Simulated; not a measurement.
# AlGaAs2 ([001] superlattice of 1 + 1 monolayers, cell built by hand): band edges, effective masses and transport

How do electrons and holes move in AlGaAs2 ([001] superlattice of 1 + 1 monolayers, cell built by hand)? Find the band edges, their curvature and the transport coefficients against doping.

Method: DFT r2SCAN, scalar-relativistic, plane waves, PAW; PAW set soft_1.

The structure was built from a prototype and need not be the compound's stable phase.

## 1. The structure

The structure is tetragonal, space group P-4m2 (No. 115). Conventional cell: a = 4.000 Å, b = 4.000 Å, c = 5.657 Å, α = 90.00°, β = 90.00°, γ = 90.00°. Nearest to Ga lie 4 As at 2.45 Å. Nearest to As lie 2 Al at 2.45 Å and 2 Ga at 2.45 Å. Nearest to Al lie 4 As at 2.45 Å. Farther neighbours are not listed.

## 2. A first look on a coarse mesh

A cheap first run: it tells metal from semiconductor and sets the mesh and the occupations of what follows.

The input, input.yaml:

```yaml
crystal:
  lattice:
    - [4.000103, 0.0, 0.0]
    - [0.0, 4.000103, 0.0]
    - [0.0, 0.0, 5.657]
  atoms:
    - { symbol: Ga, position: [0.0, 0.0, 0.0] }
    - { symbol: As, position: [0.0, 0.5, 0.25] }
    - { symbol: Al, position: [0.5, 0.5, 0.5] }
    - { symbol: As, position: [0.5, 0.0, 0.75] }
kpoints:
  mp_grid: { grid: [4, 4, 4] }
hamiltonian:
  xc: r2scan
  pseudopotentials: { kind: paw, paw: { folder: soft_1 } }
scf:
  occupations: { method: gaussian, width: 0.1 }
output:
  forces: true
  stress: true
  eigenvalues: true
```

The run is started by

```bash
$ dft run input.yaml --threads 4 --pin off --max-ram 9216MiB --backend cpu --events-out ev --progress --plain --runs-dir out
```

Numbers of over 12 decimals in the logs are rounded to 6 here.

What it wrote:

```text
Engine: dft, x86_64-unknown-linux-gnu
Pseudopotentials: kind: paw
Pseudopotential: Ga, paw, valence charge 13, recommended cutoff 500 eV (meta_gga), soft_1/Ga.paw
Pseudopotential: As, paw, valence charge 15, recommended cutoff 500 eV (meta_gga), soft_1/As.paw
Pseudopotential: Al, paw, valence charge 3, recommended cutoff 500 eV (meta_gga), soft_1/Al.paw
Functional definition: r2SCAN
  parameter k0 = 0.174
  parameter k1 = 0.065
  parameter a1 = 4.9479
  exchange = r2scan_x(k0 = k0, k1 = k1, a1 = a1)
  correlation = r2scan_c
Crystal: 4 atoms, lattice volume = 90.517 Å³
Basis set: ecut = 500 eV, 2301 PW (Γ), exchange–correlation on 120×120×180 points (64 copies of the dense FFT grid, shifted against one another)
Bands: 28, of which v1, the nominal top of the filled ones, is band 23 counted from 1 (22 counted from 0)
Symmetry: 8 space group operations
Space group: P-4m2 (ITA 115), of the structure as read, at distance tolerance 4.5e-5 Å
k-points: 18 of 64 (time reversal used)
Non-local potential: Ga, projectors of the file, l = 0: 2, l = 1: 2, l = 2: 3, l = 3: 1
Non-local potential: As, projectors of the file, l = 0: 2, l = 1: 2, l = 2: 3, l = 3: 1
Non-local potential: Al, projectors of the file, l = 0: 2, l = 1: 2, l = 2: 1
PAW form: soft (Blöchl's): semilocal exchange-correlation on the pseudo side does not see the compensation charge
PAW frozen core: Ga, regenerated for the run's functional (the file was generated under x = pbe(κ = 0.804, μ = 0.219515), c = pbe(β = 0.066725))
PAW frozen core: As, regenerated for the run's functional (the file was generated under x = pbe(κ = 0.804, μ = 0.219515), c = pbe(β = 0.066725))
PAW frozen core: Al, regenerated for the run's functional (the file was generated under x = pbe(κ = 0.804, μ = 0.219515), c = pbe(β = 0.066725))
PAW one-centre angular grid: Ga, 590 points (default); XC on 160 Gauss nodes
PAW one-centre angular grid: As, 590 points (default); XC on 160 Gauss nodes
PAW one-centre angular grid: Al, 302 points (default); XC on 160 Gauss nodes
Initial density: superposition of atomic densities (chi_scale 0.1, normalization cell, long waves kept (reshape's long-wave potential 0.01 eV rms))
Initial wavefunctions: pseudopotential atomic-orbital guess
Functional: x = r2scan, c = r2scan; τ floored in thin density (d = 2e-4 eV/Å³)
iter 1 solved again at ethr=2.97e-3 eV; its pass at ethr=3.10e-3 eV (dr2=1.37e0 eV) is discarded
SCF iter   1: F=—  HF=-14061.949684 eV  |F-HF|=—  |Δ(HF+E_count)|=         —  Δρ=4.66e-2  dr2=1.37e0  dr2_τ=1.77e-2  ethr=2.97e-3  ⟨swp⟩=1.0  Hψ=2871  notcnv=0
preconditioner: auto → Resta (q_TF=auto, 2.437 Å⁻¹)  ε∞=3.1  [insulator: Δε(μ)=1.508 eV  Ē_g=13.752 eV  σ=0.100 eV  W_gap=1.00  n_scr=20 (ndim 8)  ℏωp=19.9 eV  f_vac=0.000  D(μ)=0.00/eV (n_scr^D=0)  ε∞_Penn≈3.1]
SCF iter   2: F=—  HF=-14061.911082 eV  |F-HF|=—  |Δ(HF+E_count)|=   3.86e-2  Δρ=2.55e-2  dr2=4.44e-1  dr2_τ=2.56e-3  ethr=2.97e-3  ⟨swp⟩=2.1  Hψ=596  notcnv=0
SCF iter   3: F=—  HF=-14061.944360 eV  |F-HF|=—  |Δ(HF+E_count)|=   3.33e-2  Δρ=5.42e-3  dr2=2.75e-2  dr2_τ=3.84e-4  ethr=9.66e-4  ⟨swp⟩=2.4  Hψ=856  notcnv=0  defer=2
SCF iter   4: F=—  HF=-14061.921304 eV  |F-HF|=—  |Δ(HF+E_count)|=   2.31e-2  Δρ=2.45e-3  dr2=3.76e-3  dr2_τ=3.37e-5  ethr=5.98e-5  ⟨swp⟩=2.0  Hψ=1002  notcnv=0  defer=2
SCF iter   5: F=—  HF=-14061.923168 eV  |F-HF|=—  |Δ(HF+E_count)|=   1.86e-3  Δρ=5.48e-4  dr2=2.50e-4  dr2_τ=8.80e-6  ethr=8.17e-6  ⟨swp⟩=2.0  Hψ=736  notcnv=0  defer=2
SCF iter   6: F=—  HF=-14061.922818 eV  |F-HF|=—  |Δ(HF+E_count)|=   3.50e-4  Δρ=1.73e-4  dr2=2.14e-5  dr2_τ=5.61e-7  ethr=5.43e-7  ⟨swp⟩=2.0  Hψ=916  notcnv=0  defer=2
SCF iter   7: F=—  HF=-14061.922830 eV  |F-HF|=—  |Δ(HF+E_count)|=   1.22e-5  Δρ=7.35e-5  dr2=4.00e-6  dr2_τ=6.24e-8  ethr=4.65e-8  ⟨swp⟩=2.0  Hψ=736  notcnv=0  defer=2
SCF iter   8: F=—  HF=-14061.922834 eV  |F-HF|=—  |Δ(HF+E_count)|=   3.75e-6  Δρ=1.11e-5  dr2=1.35e-7  dr2_τ=1.65e-9  ethr=8.70e-9  ⟨swp⟩=2.0  Hψ=736  notcnv=0  defer=2
SCF iter   9: F=-14061.922834 eV  HF=-14061.922834 eV  |F-HF|=2.42e-9  |Δ(HF+E_count)|=   6.46e-8  Δρ=2.77e-6  dr2=7.33e-9  dr2_τ=1.29e-10  ethr=2.17e-10  ⟨swp⟩=6.7  Hψ=2152  notcnv=0
SCF 1 converged in 9 iterations: F = -14061.922834 eV  dr2 = 7.33e-9
  greatest PAW one-centre occupation: 0.999 electrons in one spin orbital (limit 2), on the As atom at site 3 (counted from 0), in its partial waves of l = 2
SCF converged after 9 iterations
Free energy (F): -14061.922834 eV
Harris-Foulkes:  -14061.922834 eV  (|F-HF|=2.42e-9)
Internal energy: -14061.922834 eV  (E = F + TS)
E sigma→0 (E₀):  -14061.922834 eV
Fermi energy:    7.543110 eV
--- Per-component energies (eV) ---
  E_band       = -626.497723
  E_kinetic    = 330.678568
  E_local      = -6334.579421  (includes V_loc(G=0)·N_el)
  E_nonlocal   = -867.639805
  E_hartree    = 3576.071339
  E_xc         = -225.393430
  E_vxc        = -246.355687  (∫ρ·V_xc dr)
  E_paw        = -6531.242640  (= ΣΔE_a)
  E_vpaw       = -673.115149  (= ΣTr[D̂ρ^β])
  E_aug_tail   = 0.000072  (compensation charges beyond the density's cutoff)
  E_vtau       = 12.369084  (kinetic-family band-sum trace: ∫τ·v_τ [+ j·A + Jᵃ·Aᵃ] dr)
  E_ewald      = -4006.189555
  E_core_change = -3.627962  (= ΣΔE_core)
  E_smearing   = -0.000000  (= −TS)
  E_closure    = -0.000000  (closes the sum)
  Σ components = -14061.922834   (vs F -14061.922834, Δ=0.00e0)
--- Forces (eV/Å), atoms counted from 1 ---
  atom   1  Ga     0.00000000    -0.00000000    -0.00000000
  atom   2  As    -0.00000000    -0.00000000     0.06223634
  atom   3  Al    -0.00000000     0.00000000     0.00000000
  atom   4  As     0.00000000    -0.00000000    -0.06223634
  max |Σ_I F_I| component: 1.34e-16 eV/Å
--- Stress (GPa, compression-positive) ---
        0.990920       0.000000       0.000000
        0.000000       0.990920      -0.000000
        0.000000      -0.000000       0.073236
  P = ⅓ Tr σ = 0.6850 GPa (6.850 kbar)
--- Band table (eV; the first three rows and the last of 18) ---
  k-point 0: bands = [... 19 lower, 4.2851, 6.7584, 6.7961, 6.7961, 8.3908, 8.6292, 9.4150, 11.1708, ... 1 higher]
  k-point 1: bands = [... 19 lower, 4.5291, 5.2358, 6.2135, 6.2135, 8.6769, 9.5750, 10.3107, 10.5790, ... 1 higher]
  k-point 2: bands = [... 19 lower, 5.1182, 5.1182, 5.3554, 5.3554, 9.1922, 9.6072, 10.7357, 10.8375, ... 1 higher]
  k-point 17: bands = [... 19 lower, 3.2661, 3.4315, 3.6396, 3.6396, 11.6557, 11.6557, 12.0683, 12.7449, ... 1 higher]
```

It took 7 s on 4 threads of Intel Xeon at 2.50GHz (Skylake/Cascade Lake), shared host; peak memory 0.53 GiB.

Reading the cycles: dr2 is the Hartree energy of the density residual (eV), the measure of convergence; HF is the Harris–Foulkes estimate of the energy, which meets the free energy F at convergence.

A gap read on the k-mesh alone can miss the band edges.

This step gave:

```
free energy                         : -14061.9228 eV
pressure                            : 0.6850 GPa
energy per atom                     : -3515.4807 eV
volume per atom                     : 22.63 Å³/atom
VBM k                               : 0, 0, 0
CBM k                               : 0, -0.5, -0.5
gap on the ground-state mesh        : 1.494 eV
direct gap on the ground-state mesh : 1.595 eV
```

Force by atom:

```tsv
atom	x (eV/Å)	y (eV/Å)	z (eV/Å)	size
Ga1	0.0000	0.0000	0.0000	0.0000
As2	0.0000	0.0000	0.0622	0.0622
Al3	0.0000	0.0000	0.0000	0.0000
As4	0.0000	0.0000	-0.0622	0.0622
```

The cell starts near rest (0.7 GPa), and the mesh shows a gap of 1.49 eV.

## 3. Relaxation

Band edges move by tens of meV for each per cent of volume, so cell and ions are relaxed before anything is read from the bands.

input.yaml, the sections that differ from step 2:

```yaml
kpoints:
  mp_grid: { grid: [6, 6, 4] }
scf:
  occupations: { method: gaussian, width: 0.02 }
output:
  forces: true
  stress: true
  eigenvalues: true
  write_density: true
  write_potential: true
  elf: true
  volumetric_format: npy
relax:
  adjacent_minimum: "off"
  f_tol: 0.005
  max_steps: 80
  cell: { stress_tol: 0.05 }
# crystal, hamiltonian: as in step 2
```

What it wrote:

```text
[...]
Crystal: 4 atoms, lattice volume = 90.517 Å³
Basis set: ecut = 500 eV, 2301 PW (Γ), exchange–correlation on 120×120×180 points (64 copies of the dense FFT grid, shifted against one another)
Bands: 28, of which v1, the nominal top of the filled ones, is band 23 counted from 1 (22 counted from 0)
Symmetry: 8 space group operations
[...]
k-points: 30 of 144 (time reversal used)
[...]
SCF iter   9: F=-14062.001887 eV  HF=-14062.001887 eV  |F-HF|=2.30e-9  |Δ(HF+E_count)|=   6.22e-8  Δρ=2.73e-6  dr2=7.01e-9  dr2_τ=1.15e-10  ethr=2.17e-10  ⟨swp⟩=9.8  Hψ=5422  notcnv=0
SCF 1 converged in 9 iterations: F = -14062.001887 eV  dr2 = 7.01e-9
[...]
relax step   1: F+E_penalty+E_count = -14062.00188723 eV  Δ(F+E_penalty+E_count) = +0.000e0 eV  max|allowed force component| = 4.825e-2 eV/Å  Δτ_max = 0.0000 Å  P = +0.601 GPa  Ω = 90.517 Å³  (9 SCF iters, dr2 threshold 1.00e-7 eV, accepted)
Crystal: 4 atoms, lattice volume = 91.184 Å³
Basis set: ecut = 500 eV, 2325 PW (Γ), exchange–correlation on 120×120×180 points (64 copies of the dense FFT grid, shifted against one another)
[...]
SCF iter   6: F=-14062.003406 eV  HF=-14062.003406 eV  |F-HF|=8.33e-9  |Δ(HF+E_count)|=   2.10e-8  Δρ=2.92e-6  dr2=8.72e-9  dr2_τ=2.28e-10  ethr=8.70e-10  ⟨swp⟩=9.6  Hψ=6429  notcnv=0
SCF 2 converged in 6 iterations: F = -14062.003406 eV  dr2 = 8.72e-9
  Residual-converged pass: ⟨swp⟩=1.0  Hψ=961  notcnv=0  max |occ|·‖R‖ = 7.0e-9 eV (tolerance 1.0e-8 eV)  dr2=8.72e-9  dr2_τ=2.28e-10  dr2_onsite=1.19e-8  max |Δocc| = 0.0e0
[...]
relax step   2: F+E_penalty+E_count = -14062.00340615 eV  Δ(F+E_penalty+E_count) = -1.519e-3 eV  max|allowed force component| = 2.043e-3 eV/Å  Δτ_max = 0.0041 Å  P = +0.046 GPa  Ω = 91.184 Å³  energy of the carried Pulay correction = -1.105e-4 eV  (6 SCF iters, dr2 threshold 4.00e-7 eV, accepted)
Crystal: 4 atoms, lattice volume = 91.242 Å³
Basis set: ecut = 500 eV, 2341 PW (Γ), exchange–correlation on 120×120×180 points (64 copies of the dense FFT grid, shifted against one another)
[...]
SCF iter   5: F=-14062.003405 eV  HF=-14062.003405 eV  |F-HF|=1.43e-9  |Δ(HF+E_count)|=   2.18e-9  Δρ=1.87e-6  dr2=4.27e-9  dr2_τ=2.78e-11  ethr=1.62e-11  ⟨swp⟩=7.0  Hψ=4233  notcnv=0
SCF 3 converged in 5 iterations: F = -14062.003405 eV  dr2 = 4.27e-9
relax step   3: F+E_penalty+E_count = -14062.00340540 eV  Δ(F+E_penalty+E_count) = +7.477e-7 eV  max|allowed force component| = 7.976e-4 eV/Å  Δτ_max = 0.0002 Å  P = -0.002 GPa  Ω = 91.242 Å³  energy of the carried Pulay correction = -1.200e-4 eV  (5 SCF iters, dr2 threshold 7.45e-9 eV, accepted)
[...]
SCF iter   5: F=-14062.003529 eV  HF=-14062.003529 eV  |F-HF|=3.09e-11  |Δ(HF+E_count)|=  4.20e-10  Δρ=1.51e-7  dr2=9.13e-12  dr2_τ=2.37e-12  ethr=1.00e-12  ⟨swp⟩=5.9  Hψ=3618  notcnv=0
SCF 4 converged in 5 iterations: F = -14062.003529 eV  dr2 = 9.13e-12
relax step   4: F+E_penalty+E_count = -14062.00352948 eV  Δ(F+E_penalty+E_count) = -1.241e-4 eV  max|allowed force component| = 7.848e-4 eV/Å  Δτ_max = 0.0000 Å  P = -0.001 GPa  Ω = 91.242 Å³  stress off target by 2.22e-3 GPa  SCF on the basis re-selected at this cell (its energy is not comparable with the rows above)  (5 SCF iters)
basis re-selected at this cell: Δ(F+E_penalty+E_count) = -1.241e-4 eV, ΔP = +0.001 GPa vs the last step (what re-selecting the basis moved, of the pressure what is left beyond the Pulay correction that the steps carried, after the strain that the cell walked since its last selection, with what the two solves' SCF thresholds leave and, on support functions, any second-order correction that the steps lacked; it is no m [...]
SCF converged after 5 iterations
Free energy (F): -14062.003529 eV
[...]
Internal energy: -14062.003529 eV  (E = F + TS)
E sigma→0 (E₀):  -14062.003529 eV
Fermi energy:    7.420463 eV
[...]
--- Forces (eV/Å), atoms counted from 1 ---
  atom   1  Ga     0.00000000    -0.00000000    -0.00000000
  atom   2  As    -0.00000000    -0.00000000     0.00078483
  atom   3  Al    -0.00000000     0.00000000     0.00000000
  atom   4  As    -0.00000000    -0.00000000    -0.00078483
  max |Σ_I F_I| component: 7.81e-18 eV/Å
--- Stress (GPa, compression-positive) ---
       -0.000024      -0.000000      -0.000000
       -0.000000      -0.000024      -0.000000
       -0.000000      -0.000000      -0.002224
  P = ⅓ Tr σ = -0.0008 GPa (-0.008 kbar)
--- Band table (eV; the first three rows and the last of 30) ---
  k-point 0: bands = [... 19 lower, 4.1916, 6.6563, 6.6835, 6.6835, 8.2356, 8.5334, 9.2734, 11.0625, ... 1 higher]
  k-point 1: bands = [... 19 lower, 4.4346, 5.1319, 6.1064, 6.1064, 8.5599, 9.4644, 10.1523, 10.4566, ... 1 higher]
  k-point 2: bands = [... 19 lower, 5.0259, 5.0259, 5.2492, 5.2492, 9.0669, 9.4946, 10.6178, 10.7026, ... 1 higher]
  k-point 29: bands = [... 19 lower, 3.1930, 3.3585, 3.5701, 3.5701, 11.5729, 11.5729, 11.9266, 12.6418, ... 1 higher]
--- Relaxed structure (3 steps of the walk, 3 accepted, 1 SCFs on fresh bases) ---
  F+E_penalty+E_count = -14062.00352948 eV   max|allowed force component| = 7.848e-4 eV/Å   (the final SCF, on the basis selected at the relaxed cell)
  cell:  # Å, volume = 91.2418 Å³
    - [4.014784, 0, 1.1499839947926245e-18]
    - [0, 4.014784, 0]
    - [1.6263229868185587e-18, 0, 5.660692]
  atoms:
    - { symbol: Ga, position: [0, 0, 0] }
    - { symbol: As, position: [0, 0.5, 0.250682] }
    - { symbol: Al, position: [0.5, 0.5, 0.500000] }
    - { symbol: As, position: [0.5, 0, 0.749318] }
```

The job ended after 36 s (4 threads; peak memory 0.64 GiB; 2.2 min of CPU time).

Step by step:

```tsv
step	energy less that of the first step (eV)	largest force component (eV/Å)	pressure (GPa)	volume (Å³)
1	0.0000	0.0483	0.60	90.52
2	-0.0015	0.0020	0.05	91.18
3	-0.0015	0.0008	0.00	91.24
4*	-0.0016	0.0008	0.00	91.24
```

Relaxation steps marked * repeat the geometry before them on a plane-wave basis chosen anew for their cell, so energy and pressure can jump there.

The run keeps the 8 symmetry operations that it works with, so distortions that break them were not tested.

```tsv
conventional cell, symmetrised	before	after	change
a (Å)	4.000	4.015	+0.4 %
b (Å)	4.000	4.015	+0.4 %
c (Å)	5.657	5.661	+0.1 %
volume (Å³/atom)	22.63	22.81	+0.8 %
```

Final coordinates:

```xyz
4
Lattice="4.0148 0.0000 0.0000 0.0000 4.0148 0.0000 0.0000 0.0000 5.6607" Properties=species:S:1:pos:R:3 pbc="T T T"
Ga    0.0000    0.0000    0.0000
As    0.0000    2.0074    1.4190
Al    2.0074    2.0074    2.8303
As    2.0074    0.0000    4.2417
```

This step gave:

- free energy: -14062.0035 eV
- pressure: -7.57e-4 GPa
- energy per atom: -3515.5009 eV
- volume per atom: 22.81 Å³/atom
- gap on the ground-state mesh: 1.474 eV
- direct gap on the ground-state mesh: 1.552 eV

Valence density in the ac plane at fractional y = 0.000, with atoms of Ga and As within 0.2 Å of it. It is the smooth field of the valence electrons, not physical close to the nuclei.

Ten steps, logarithmic in the rise over the least value, from '0' (0 e/Å³) to '9' (40 e/Å³), each cell a mean:
```
87311111111147
54211112111124
11112245321111
00112478631110
00012599841100
00012478631000
00001234321000
00000111110000
00000011000000
00000000000000
00000000000000
00000000000000
00000000000000
00000000000000
00000000000000
11000000000001
32100000000012
76210000000146
98310000001158
```
Columns run along a (4.0 Å), rows up along c (5.7 Å). Atoms in or near the plane, at fractional coordinates: Ga at (0.00, 0.00), As at (0.50, 0.75).

Electrostatic potential energy in the ac plane at fractional y = 0.000, with atoms of Ga and As within 0.2 Å of it. With pseudopotentials it is smooth inside the atoms' cores, unlike the true potential.

Ten even steps from '_' (-9 eV) to '@' (34 eV), each cell a mean:
```
@@@@--..------------::..++@@
**==..::::..______::::..::++
....::::..__..::____::::....
::----::__..**%%==__..------
====--::__::@@@@##..__--====
======--__..**##==__..--====
======--..____..____::--====
========--::____..::--======
==========----------========
============================
============================
============================
============================
============================
------==================----
....::--==============--::..
--::..::--==========--::..--
@@%%::..--==========::..==%%
@@@@==..--========--::..##@@
```
Columns run along a (4.0 Å; values clipped at the 3rd and 97th percentile), rows up along c (5.7 Å). Atoms in or near the plane, at fractional coordinates: Ga at (0.00, 0.00), As at (0.50, 0.75).

ELF in the ac plane at fractional y = 0.000, with atoms of Ga and As within 0.2 Å of it. It is the smooth field of the valence electrons, not physical close to the nuclei.

Values, 19 rows by 14 columns, each cell a mean:
```
0.02 0.05 0.20 0.33 0.61 0.70 0.67 0.65 0.69 0.70 0.50 0.30 0.13 0.04
0.10 0.15 0.29 0.49 0.75 0.75 0.66 0.63 0.69 0.76 0.68 0.42 0.23 0.13
0.24 0.27 0.46 0.71 0.77 0.66 0.44 0.38 0.52 0.69 0.78 0.65 0.36 0.26
0.27 0.35 0.61 0.75 0.69 0.47 0.16 0.11 0.25 0.54 0.74 0.73 0.50 0.32
0.23 0.35 0.59 0.67 0.60 0.34 0.08 0.08 0.14 0.43 0.65 0.67 0.50 0.30
0.12 0.22 0.48 0.59 0.58 0.43 0.17 0.12 0.26 0.49 0.60 0.58 0.38 0.19
0.05 0.11 0.33 0.50 0.58 0.58 0.49 0.45 0.53 0.58 0.56 0.47 0.23 0.09
0.02 0.06 0.21 0.39 0.56 0.62 0.64 0.64 0.64 0.61 0.51 0.35 0.13 0.04
0.01 0.02 0.09 0.23 0.45 0.58 0.65 0.67 0.63 0.55 0.36 0.19 0.05 0.02
0.01 0.02 0.04 0.09 0.24 0.38 0.50 0.52 0.46 0.34 0.17 0.07 0.02 0.01
0.02 0.02 0.02 0.03 0.08 0.15 0.24 0.26 0.21 0.13 0.06 0.03 0.02 0.02
0.04 0.03 0.03 0.02 0.03 0.05 0.07 0.08 0.06 0.04 0.03 0.03 0.03 0.03
0.08 0.07 0.05 0.04 0.02 0.02 0.02 0.02 0.02 0.02 0.03 0.04 0.06 0.07
0.18 0.16 0.12 0.08 0.04 0.02 0.01 0.01 0.02 0.02 0.05 0.09 0.14 0.17
0.26 0.25 0.21 0.15 0.07 0.03 0.01 0.01 0.02 0.04 0.10 0.16 0.23 0.25
0.24 0.24 0.23 0.21 0.13 0.07 0.03 0.02 0.04 0.08 0.17 0.22 0.24 0.24
0.17 0.20 0.24 0.23 0.19 0.12 0.07 0.06 0.09 0.14 0.21 0.23 0.23 0.19
0.03 0.07 0.20 0.24 0.27 0.28 0.24 0.23 0.26 0.28 0.25 0.24 0.15 0.05
0.16 0.03 0.16 0.25 0.38 0.48 0.48 0.47 0.49 0.47 0.32 0.24 0.09 0.02
```
Columns run along a (4.0 Å), rows up along c (5.7 Å). Atoms in or near the plane, at fractional coordinates: Ga at (0.00, 0.00), As at (0.50, 0.75).

(Continued in part 2 of 3.)

[Launcher and loader lines and one remark on files are left out of these logs.]

[Logs are printed without paths, hosts, clocks, repeated set-up lines and the standing remarks that a program may print on its own settings, such as how far it seeks lower states.]

[Hosts, paths, dates, database ids (printed as entryN), source tags and the programs' standing remarks are cut or masked in the printed files.]
